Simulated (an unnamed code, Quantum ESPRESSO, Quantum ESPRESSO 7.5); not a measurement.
# Charging Be(0001), 4 layers, one monolayer of N on fcc sites

Aim: potential against charge for Be(0001), 4 layers, one monolayer of N on fcc sites facing a metal electrode, and the capacitance that follows.

Calculated with Quantum ESPRESSO 7.5; plane-wave DFT, PBE, GBRV ultrasoft pseudopotentials (geometry by the unnamed code with PAW datasets; geometry under PBE).

**1. Set-up**

The cell holds 5 atoms: 4 Be and 1 N. Cell: a = 2.290 Å, b = 2.290 Å, c = 23.383 Å, α = 90.0°, β = 90.0°, γ = 60.0°. It derives from Be. Vacuum lies along c.

This run has no spin polarisation although its electron count is odd. A spin-polarised state was not tried and may lie lower.

**2. Relaxation with the unnamed code**

The geometry comes first, from a plane-wave PAW code, so that the later runs on this slab share one structure.

input.yaml

```yaml
crystal:
  lattice:
    - [2.29, 0.0, 0.0]
    - [1.145, 1.9831981747, 0.0]
    - [0.0, 0.0, 23.382645]
  atoms:
    - { symbol: Be, position: [0.6666666667, 0.6666666667, 0.333580739] }
    - { symbol: Be, position: [0.0, 0.0, 0.4103135039] }
    - { symbol: Be, position: [0.6666666667, 0.6666666667, 0.4870462687] }
    - { symbol: Be, position: [0.0, 0.0, 0.5637790336] }
    - { symbol: "N", position: [0.3333333333, 0.3333333333, 0.6074109123] }
kpoints:
  mp_grid: { grid: [12, 12, 1] }
hamiltonian:
  xc: pbe
scf:
  occupations: { method: fermi_dirac, width: 0.1 }
  convergence: { dr2_threshold: 1.0e-08 }
efield:
  axis: 3
  dipole_correction: true
  ramp_position: 0.97
  ramp_width: 0.04
relax:
  f_tol: 0.01
  constraints: [{ sites: [0, 1] }]
output:
  write_potential: true
  write_density: true
  volumetric_format: npy
```

Command:

```sh
$ dft run input.yaml --threads 2 --pin off --max-ram 4096MiB --backend cpu --events-out ev --progress --plain --runs-dir out
```

Numbers of over 12 decimals in the logs are rounded to 6 here.

The log of the run:

```text
Engine: dft, aarch64-unknown-linux-gnu
Pseudopotentials: kind: paw
Pseudopotential: Be, paw, valence charge 2, recommended cutoff 420 eV (normal), Be.paw
Pseudopotential: N, paw, valence charge 5, recommended cutoff 420 eV (normal), N.paw
Functional definition: PBE
  parameter kappa = 0.804
  parameter beta = 0.066725
  exchange = pbe_x(kappa = kappa, mu = beta*pi^2/3)
  correlation = pbe_c(beta = beta)
Crystal: 5 atoms, lattice volume = 106.193 Å³
Basis set: ecut = 420 eV, 2071 PW (Γ), exchange–correlation on 32×32×320 points (8 copies of the dense FFT grid, shifted against one another)
Bands: 12, of which v1, the nominal top of the filled ones, is band 7 counted from 1 (6 counted from 0)
Symmetry: 6 space group operations
Space group: P3m1 (ITA 156), of the structure as read, at distance tolerance 4.7e-5 Å
k-points: 19 of 144 (time reversal used)
Non-local potential: Be, projectors of the file, l = 0: 2, l = 1: 2, l = 2: 1
Non-local potential: N, projectors of the file, l = 0: 2, l = 1: 2, l = 2: 1
PAW form: soft (Blöchl's): semilocal exchange-correlation on the pseudo side does not see the compensation charge
PAW one-centre angular grid: Be, 110 points (default); XC on 64 Gauss nodes
PAW one-centre angular grid: N, 110 points (default); XC on 64 Gauss nodes
Initial density: superposition of atomic densities (neutral atoms: chi_scale 0, normalization atom), corrected by the library's trained network
Initial wavefunctions: pseudopotential atomic-orbital guess
Functional: x = pbe(κ = 0.804, μ = 0.219515), c = pbe(β = 0.066725)
SCF iter   1: F=—  HF=-751.940613 eV  |F-HF|=—  |Δ(HF+E_count)|=         —  Δρ=1.04e-2  dr2=9.79e-1  ethr=1.77e-3  p=-0.043 e·Å  D=-7.24e-2 V/Å  ΔV_dip=1.69 eV  dr2_dipole=2.31e-1  V_vac-E_F(+/−)=7.13/5.44 eV  ⟨swp⟩=11.3  Hψ=2580  notcnv=0
efield: sawtooth ramp at fractional position 0.9700 (set: `efield.ramp_position`, or a place that a band, a saddle search or an elastic batch's reference lends), width 0.0400; the density the first Hamiltonian is built on has a dipole p = -0.043 e·Å; the dipole correction subtracts the counter field D = -7.24e-2 V/Å, which shifts the + side's vacuum level by +1.69 eV against the − side's; the planar-averaged density in the ramp window peaks in size at 1.6e-5 e/Å³
preconditioner: auto → LDOS  [insulator: Δε(μ)=0.320 eV  Ē_g=9.941 eV  σ=0.100 eV  W_gap=0.51  n_scr=14 (ndim 8)  ℏωp=13.0 eV  f_vac=0.561  D(μ)=0.87/eV (n_scr^D=8)  ε∞_Penn≈2.7  β→1.0]
SCF iter   2: F=—  HF=-751.917667 eV  |F-HF|=—  |Δ(HF+E_count)|=   2.29e-2  Δρ=6.17e-3  dr2=6.20e-1  ethr=1.77e-3  p=-0.078 e·Å  D=-1.32e-1 V/Å  ΔV_dip=3.09 eV  dr2_dipole=1.41e-1  V_vac-E_F(+/−)=8.20/5.10 eV  ⟨swp⟩=3.1  Hψ=539  notcnv=0  defer=2
SCF iter   3: F=—  HF=-751.893393 eV  |F-HF|=—  |Δ(HF+E_count)|=   2.43e-2  Δρ=1.50e-3  dr2=3.49e-2  ethr=1.77e-3  p=-0.071 e·Å  D=-1.21e-1 V/Å  ΔV_dip=2.84 eV  dr2_dipole=1.14e-2  V_vac-E_F(+/−)=8.15/5.31 eV  ⟨swp⟩=2.2  Hψ=327  notcnv=0  defer=2
SCF iter   4: F=—  HF=-751.893023 eV  |F-HF|=—  |Δ(HF+E_count)|=   3.71e-4  Δρ=4.74e-4  dr2=2.68e-3  ethr=2.68e-4  p=-0.072 e·Å  D=-1.23e-1 V/Å  ΔV_dip=2.89 eV  dr2_dipole=7.86e-4  V_vac-E_F(+/−)=8.19/5.31 eV  ⟨swp⟩=1.3  Hψ=342  notcnv=0  defer=2
SCF iter   5: F=—  HF=-751.892964 eV  |F-HF|=—  |Δ(HF+E_count)|=   5.85e-5  Δρ=6.00e-5  dr2=1.06e-5  ethr=2.06e-5  p=-0.073 e·Å  D=-1.24e-1 V/Å  ΔV_dip=2.91 eV  dr2_dipole=1.84e-6  V_vac-E_F(+/−)=8.21/5.30 eV  ⟨swp⟩=1.4  Hψ=252  notcnv=0  defer=2
SCF iter   6: F=—  HF=-751.892996 eV  |F-HF|=—  |Δ(HF+E_count)|=   3.16e-5  Δρ=2.57e-5  dr2=1.83e-6  ethr=8.14e-8  p=-0.073 e·Å  D=-1.25e-1 V/Å  ΔV_dip=2.92 eV  dr2_dipole=1.32e-10  V_vac-E_F(+/−)=8.21/5.30 eV  ⟨swp⟩=3.7  Hψ=493  notcnv=0  defer=2
SCF iter   7: F=—  HF=-751.892997 eV  |F-HF|=—  |Δ(HF+E_count)|=   1.31e-6  Δρ=9.08e-6  dr2=2.63e-7  ethr=1.41e-8  p=-0.073 e·Å  D=-1.25e-1 V/Å  ΔV_dip=2.91 eV  dr2_dipole=4.04e-8  V_vac-E_F(+/−)=8.21/5.30 eV  ⟨swp⟩=2.2  Hψ=310  notcnv=0  defer=2
SCF iter   8: F=—  HF=-751.892997 eV  |F-HF|=—  |Δ(HF+E_count)|=   1.18e-7  Δρ=2.03e-6  dr2=2.71e-8  ethr=2.02e-9  p=-0.073 e·Å  D=-1.25e-1 V/Å  ΔV_dip=2.91 eV  dr2_dipole=6.67e-9  V_vac-E_F(+/−)=8.21/5.30 eV  ⟨swp⟩=2.2  Hψ=333  notcnv=0  defer=2
SCF iter   9: F=-751.892997 eV  HF=-751.892997 eV  |F-HF|=3.55e-9  |Δ(HF+E_count)|=   1.02e-8  Δρ=7.22e-7  dr2=4.03e-9  ethr=7.69e-11  p=-0.073 e·Å  D=-1.25e-1 V/Å  ΔV_dip=2.91 eV  dr2_dipole=1.08e-9  V_vac-E_F(+/−)=8.21/5.30 eV  ⟨swp⟩=10.0  Hψ=1387  notcnv=0
SCF 1 converged in 9 iterations: F = -751.892997 eV  dr2 = 4.03e-9
  greatest PAW one-centre occupation: 0.853 electrons in one spin orbital (limit 2), on the N atom at site 4 (counted from 0), in its partial waves of l = 0
relax step   1: F+E_penalty+E_count = -751.89299739 eV  Δ(F+E_penalty+E_count) = +0.000e0 eV  max|allowed force component| = 1.001e0 eV/Å  Δτ_max = 0.0000 Å  (9 SCF iters, accepted)
Initial density: handed on by an earlier stage of this run
Initial wavefunctions: those handed on with the density
iter 1 solved again at ethr=2.51e-3 eV; its pass at ethr=3.10e-3 eV (dr2=3.26e-1 eV) is discarded
SCF iter   1: F=—  HF=-752.032264 eV  |F-HF|=—  |Δ(HF+E_count)|=         —  Δρ=1.54e-2  dr2=3.02e-1  ethr=2.51e-3  p=-0.073 e·Å  D=-1.25e-1 V/Å  ΔV_dip=2.91 eV  dr2_dipole=8.70e-3  V_vac-E_F(+/−)=8.11/5.20 eV  ⟨swp⟩=1.0  Hψ=1889  notcnv=0
efield: sawtooth ramp at fractional position 0.9700 (set: `efield.ramp_position`, or a place that a band, a saddle search or an elastic batch's reference lends), width 0.0400; the density the first Hamiltonian is built on has a dipole p = -0.073 e·Å; the dipole correction subtracts the counter field D = -1.25e-1 V/Å, which shifts the + side's vacuum level by +2.91 eV against the − side's; the planar-averaged density in the ramp window peaks in size at 6.9e-7 e/Å³
preconditioner: auto → LDOS  [metal: Δε(μ)=0.222 eV  Ē_g=9.987 eV  σ=0.100 eV  W_gap=0.50  n_scr=14 (ndim 8)  ℏωp=13.0 eV  f_vac=0.551  D(μ)=1.02/eV (n_scr^D=8)  β→1.0]
SCF iter   2: F=—  HF=-752.043752 eV  |F-HF|=—  |Δ(HF+E_count)|=   1.15e-2  Δρ=7.77e-3  dr2=3.06e-1  ethr=2.32e-3  p=-0.082 e·Å  D=-1.40e-1 V/Å  ΔV_dip=3.28 eV  dr2_dipole=6.92e-5  V_vac-E_F(+/−)=8.58/5.30 eV  ⟨swp⟩=2.9  Hψ=557  notcnv=0
SCF iter   3: F=—  HF=-751.993026 eV  |F-HF|=—  |Δ(HF+E_count)|=   5.07e-2  Δρ=1.65e-3  dr2=4.11e-3  ethr=2.32e-3  p=-0.073 e·Å  D=-1.25e-1 V/Å  ΔV_dip=2.92 eV  dr2_dipole=1.51e-6  V_vac-E_F(+/−)=8.19/5.27 eV  ⟨swp⟩=2.3  Hψ=467  notcnv=0  defer=2
[...]
SCF iter   3: F=—  HF=-752.015120 eV  |F-HF|=—  |Δ(HF+E_count)|=   2.10e-2  Δρ=1.15e-3  dr2=3.70e-3  ethr=1.13e-3  p=-0.072 e·Å  D=-1.22e-1 V/Å  ΔV_dip=2.86 eV  dr2_dipole=9.51e-5  V_vac-E_F(+/−)=8.09/5.23 eV  ⟨swp⟩=2.4  Hψ=414  notcnv=0  defer=1
SCF iter   4: F=—  HF=-752.014738 eV  |F-HF|=—  |Δ(HF+E_count)|=   3.83e-4  Δρ=2.58e-4  dr2=1.07e-4  ethr=2.85e-5  p=-0.072 e·Å  D=-1.22e-1 V/Å  ΔV_dip=2.86 eV  dr2_dipole=1.50e-5  V_vac-E_F(+/−)=8.09/5.23 eV  ⟨swp⟩=2.4  Hψ=387  notcnv=0  defer=1
SCF iter   5: F=—  HF=-752.014747 eV  |F-HF|=—  |Δ(HF+E_count)|=   9.53e-6  Δρ=6.75e-5  dr2=1.15e-5  ethr=8.26e-7  p=-0.072 e·Å  D=-1.23e-1 V/Å  ΔV_dip=2.87 eV  dr2_dipole=1.59e-6  V_vac-E_F(+/−)=8.09/5.23 eV  ⟨swp⟩=2.6  Hψ=375  notcnv=0  defer=1
SCF iter   6: F=—  HF=-752.014738 eV  |F-HF|=—  |Δ(HF+E_count)|=   9.68e-6  Δρ=1.54e-5  dr2=6.66e-7  ethr=8.81e-8  p=-0.072 e·Å  D=-1.22e-1 V/Å  ΔV_dip=2.86 eV  dr2_dipole=1.15e-10  V_vac-E_F(+/−)=8.09/5.23 eV  ⟨swp⟩=2.4  Hψ=347  notcnv=0  defer=1
SCF iter   7: F=—  HF=-752.014739 eV  |F-HF|=—  |Δ(HF+E_count)|=   1.00e-6  Δρ=2.93e-6  dr2=2.37e-8  ethr=5.12e-9  p=-0.072 e·Å  D=-1.22e-1 V/Å  ΔV_dip=2.86 eV  dr2_dipole=8.41e-9  V_vac-E_F(+/−)=8.09/5.23 eV  ⟨swp⟩=2.4  Hψ=363  notcnv=0  defer=1
SCF iter   8: F=-752.014739 eV  HF=-752.014739 eV  |F-HF|=4.37e-9  |Δ(HF+E_count)|=   3.62e-8  Δρ=6.11e-7  dr2=7.85e-10  ethr=7.69e-11  p=-0.072 e·Å  D=-1.22e-1 V/Å  ΔV_dip=2.86 eV  dr2_dipole=2.78e-10  V_vac-E_F(+/−)=8.09/5.23 eV  ⟨swp⟩=10.3  Hψ=1446  notcnv=0
SCF 3 converged in 8 iterations: F = -752.014739 eV  dr2 = 7.85e-10
relax step   3: F+E_penalty+E_count = -752.01473869 eV  Δ(F+E_penalty+E_count) = -2.215e-2 eV  max|allowed force component| = 1.102e-1 eV/Å  Δτ_max = 0.1145 Å  (8 SCF iters, accepted)
[...]
relax step   4: F+E_penalty+E_count = -752.01539669 eV  Δ(F+E_penalty+E_count) = -6.580e-4 eV  max|allowed force component| = 1.972e-2 eV/Å  Δτ_max = 0.0134 Å  (7 SCF iters, accepted)
SCF iter   1: F=—  HF=-752.015506 eV  |F-HF|=—  |Δ(HF+E_count)|=         —  Δρ=3.44e-4  dr2=7.04e-4  ethr=9.49e-5  p=-0.071 e·Å  D=-1.22e-1 V/Å  ΔV_dip=2.84 eV  dr2_dipole=2.14e-4  V_vac-E_F(+/−)=8.06/5.22 eV  ⟨swp⟩=1.5  Hψ=581  notcnv=0  defer=1
efield: sawtooth ramp at fractional position 0.9700 (set: `efield.ramp_position`, or a place that a band, a saddle search or an elastic batch's reference lends), width 0.0400; the density the first Hamiltonian is built on has a dipole p = -0.071 e·Å; the dipole correction subtracts the counter field D = -1.22e-1 V/Å, which shifts the + side's vacuum level by +2.84 eV against the − side's; the planar-averaged density in the ramp window peaks in size at 7.3e-7 e/Å³
preconditioner: auto → LDOS  [metal: Δε(μ)=0.093 eV  Ē_g=9.907 eV  σ=0.100 eV  W_gap=0.22  n_scr=14 (ndim 8)  ℏωp=13.0 eV  f_vac=0.548  D(μ)=1.08/eV (n_scr^D=10)  β→1.0]
SCF iter   2: F=—  HF=-752.015473 eV  |F-HF|=—  |Δ(HF+E_count)|=   3.31e-5  Δρ=1.99e-4  dr2=1.71e-4  ethr=5.41e-6  p=-0.071 e·Å  D=-1.21e-1 V/Å  ΔV_dip=2.84 eV  dr2_dipole=3.67e-8  V_vac-E_F(+/−)=8.06/5.22 eV  ⟨swp⟩=2.4  Hψ=464  notcnv=0  defer=1
SCF iter   3: F=—  HF=-752.015454 eV  |F-HF|=—  |Δ(HF+E_count)|=   1.89e-5  Δρ=5.07e-5  dr2=1.19e-5  ethr=1.32e-6  p=-0.071 e·Å  D=-1.22e-1 V/Å  ΔV_dip=2.84 eV  dr2_dipole=5.33e-7  V_vac-E_F(+/−)=8.07/5.22 eV  ⟨swp⟩=2.2  Hψ=309  notcnv=0  defer=1
SCF iter   4: F=—  HF=-752.015420 eV  |F-HF|=—  |Δ(HF+E_count)|=   3.41e-5  Δρ=9.83e-6  dr2=1.93e-7  ethr=9.17e-8  p=-0.071 e·Å  D=-1.22e-1 V/Å  ΔV_dip=2.84 eV  dr2_dipole=9.63e-9  V_vac-E_F(+/−)=8.07/5.22 eV  ⟨swp⟩=2.3  Hψ=326  notcnv=0  defer=1
SCF iter   5: F=—  HF=-752.015420 eV  |F-HF|=—  |Δ(HF+E_count)|=   5.28e-7  Δρ=2.45e-6  dr2=1.00e-8  ethr=1.48e-9  p=-0.071 e·Å  D=-1.22e-1 V/Å  ΔV_dip=2.84 eV  dr2_dipole=2.66e-9  V_vac-E_F(+/−)=8.07/5.22 eV  ⟨swp⟩=2.4  Hψ=366  notcnv=0  defer=1
SCF iter   6: F=-752.015420 eV  HF=-752.015420 eV  |F-HF|=3.75e-9  |Δ(HF+E_count)|=   6.50e-8  Δρ=3.23e-7  dr2=1.35e-10  ethr=7.69e-11  p=-0.071 e·Å  D=-1.22e-1 V/Å  ΔV_dip=2.84 eV  dr2_dipole=1.86e-11  V_vac-E_F(+/−)=8.07/5.22 eV  ⟨swp⟩=10.0  Hψ=1409  notcnv=0
SCF 5 converged in 6 iterations: F = -752.015420 eV  dr2 = 1.35e-10
relax step   5: F+E_penalty+E_count = -752.01542035 eV  Δ(F+E_penalty+E_count) = -2.366e-5 eV  max|allowed force component| = 1.867e-3 eV/Å  Δτ_max = 0.0029 Å  (6 SCF iters, accepted)
NSCF: frozen V_eff on 19 k-points
the band table was solved once a step of the walk had ended and its energy, with any forces and stress, was formed, with the checks that follow a solve (2271 applications of the Hamiltonian). They found nothing against the state; the energy, forces and stress were not computed again (output.eigenvalues in the input reference)
WARN: The output density's exchange-correlation potential varies sharply where the density is thin. Do not read a vacuum level from v_tot or v_xc, or from such a field of the output density. On a cell that repeats whose density bears no net charge and no dipole along the vacuum's axis use v_es (v_loc + v_h of the components); under efield.dipole_correction with no amplitude use v_es + v_field, which holds any externa [...]
SCF converged after 6 iterations
Free energy (F): -752.015420 eV
Harris-Foulkes:  -752.015420 eV  (|F-HF|=3.75e-9)
Internal energy: -751.979551 eV  (E = F + TS)
E sigma→0 (E₀):  -751.997486 eV
Entropy (-TS):   -0.035870 eV (-7.174 meV/atom)
Fermi energy:    -1.462787 eV
Dipole field:    D = -0.121560 V/Å  (p = -0.071339 e·Å, saw-weighted, corrected)
Work function:   Φ+ = 8.0652 eV   Φ− = 5.2228 eV
Levels:          The Fermi level and band energies are counted from a zero that moves with the ramp; work functions are not
--- Per-component energies (eV) ---
  E_band       = -88.603949
  E_kinetic    = 206.308215
  E_local      = -5475.034603  (includes V_loc(G=0)·N_el)
  E_nonlocal   = 65.549271
  E_hartree    = 2646.573648
  E_xc         = -136.614770
  E_vxc        = -156.109601  (∫ρ·V_xc dr)
  E_paw        = -364.298412  (= ΣΔE_a)
  E_vpaw       = -23.417131  (= ΣTr[D̂ρ^β])
  E_aug_tail   = 0.000083  (compensation charges beyond the density's cutoff)
  E_efield     = 0.004336  (sawtooth field / dipole correction)
  E_vefield    = 0.952600  (∫n·V_field dr)
  E_ewald      = 2305.532681
  E_smearing   = -0.035870  (= −TS)
  E_closure    = -0.000000  (closes the sum)
  Σ components = -752.015420   (vs F -752.015420, Δ=0.00e0)
--- Forces (eV/Å), atoms counted from 1 ---
  atom   1  Be    -0.00000000    -0.00000000    -0.04507701
  atom   2  Be     0.00000000     0.00000000     0.04583331
  atom   3  Be    -0.00000000    -0.00000000    -0.00186722
  atom   4  Be     0.00000000    -0.00000000     0.00079446
  atom   5  N     -0.00000000    -0.00000000     0.00031509
  max |Σ_I F_I| component: 1.37e-6 eV/Å
--- Band table (eV; the first three rows and the last of 19) ---
  k-point 0: bands = [... 3 lower, -7.9234, -4.9720, -3.7723, 1.5700, 1.5700, 2.0038, 3.4963, 4.8939, ... 1 higher]
  k-point 1: bands = [... 3 lower, -7.7220, -4.8114, -3.5462, 0.9108, 1.3750, 2.1374, 3.7318, 5.1353, ... 1 higher]
  k-point 2: bands = [... 3 lower, -7.1295, -4.3487, -2.8752, -0.7973, 0.8747, 2.4977, 4.4361, 5.8410, ... 1 higher]
  k-point 18: bands = [... 3 lower, -3.0266, -2.2581, -1.8726, -1.8254, -0.6837, -0.1080, 1.5625, 3.1137, ... 1 higher]
--- Relaxed structure (5 steps of the walk, 5 accepted, 0 SCFs on fresh bases) ---
  F+E_penalty+E_count = -752.01542035 eV   max|allowed force component| = 1.867e-3 eV/Å
  atoms:
    - { symbol: Be, position: [0.666667, 0.666667, 0.333580739] }
    - { symbol: Be, position: [-1.850371707762447e-17, -1.850371707762447e-17, 0.4103135039] }
    - { symbol: Be, position: [0.666667, 0.666667, 0.486677] }
    - { symbol: Be, position: [-1.850371707762447e-17, -1.850371707762447e-17, 0.572639] }
    - { symbol: N, position: [0.333333, 0.333333, 0.619134] }
```

The job ended after 6.8 s (2 threads of Arm Neoverse V2, shared host; peak memory 0.31 GiB; 13 s of CPU time).

Relaxation path:

```
step  energy less that of the first step (eV)  largest force component (eV/Å)
   1                                   0.0000                          1.0015
   2                                  -0.0996                          0.5315
   3                                  -0.1217                          0.1102
   4                                  -0.1224                          0.0197
   5                                  -0.1224                          0.0019
```

The atoms that moved most (Å):

```
atom     dx     dy      dz  length
  N5  0.000  0.000   0.274   0.274
 Be4  0.000  0.000   0.207   0.207
 Be3  0.000  0.000  -0.009   0.009
```

Final coordinates:

```xyz
5
Lattice="2.2900 0.0000 0.0000 1.1450 1.9832 0.0000 0.0000 0.0000 23.3826" Properties=species:S:1:pos:R:3
Be    2.2900    1.3221    7.8000
Be    0.0000    0.0000    9.5942
Be    2.2900    1.3221   11.3798
Be    0.0000    0.0000   13.3898
N     1.1450    0.6611   14.4770
```

The relaxation lowers the energy by 24 meV an atom. Held were the atoms numbered 1 and 2; the forces quoted are those on the free ones.

This step gave:

```
free energy                     : -752.0154 eV
energy at zero smearing         : -751.9975 eV
smearing term TS                : 0.03587 eV
Fermi energy                    : -1.463 eV
symmetry operations             : 6
work function of the upper face : 8.065 eV
work function of the lower face : 5.223 eV
dipole along the normal         : -0.07134 e·Å
```

(Continued in part 2 of 5.)

[Logs are printed without paths, hosts, clocks, repeated set-up lines and the standing remarks that a program may print on its own settings, such as how far it seeks lower states.]

[Hosts, paths, dates, database ids (printed as entryN), source tags and the programs' standing remarks are cut or masked in the printed files.]

[Maps of the electrostatic potential energy from the unnamed code leave out the sawtooth potential of an applied field or a dipole correction, so their vacuum need not be flat; planar profiles and work functions include it.]
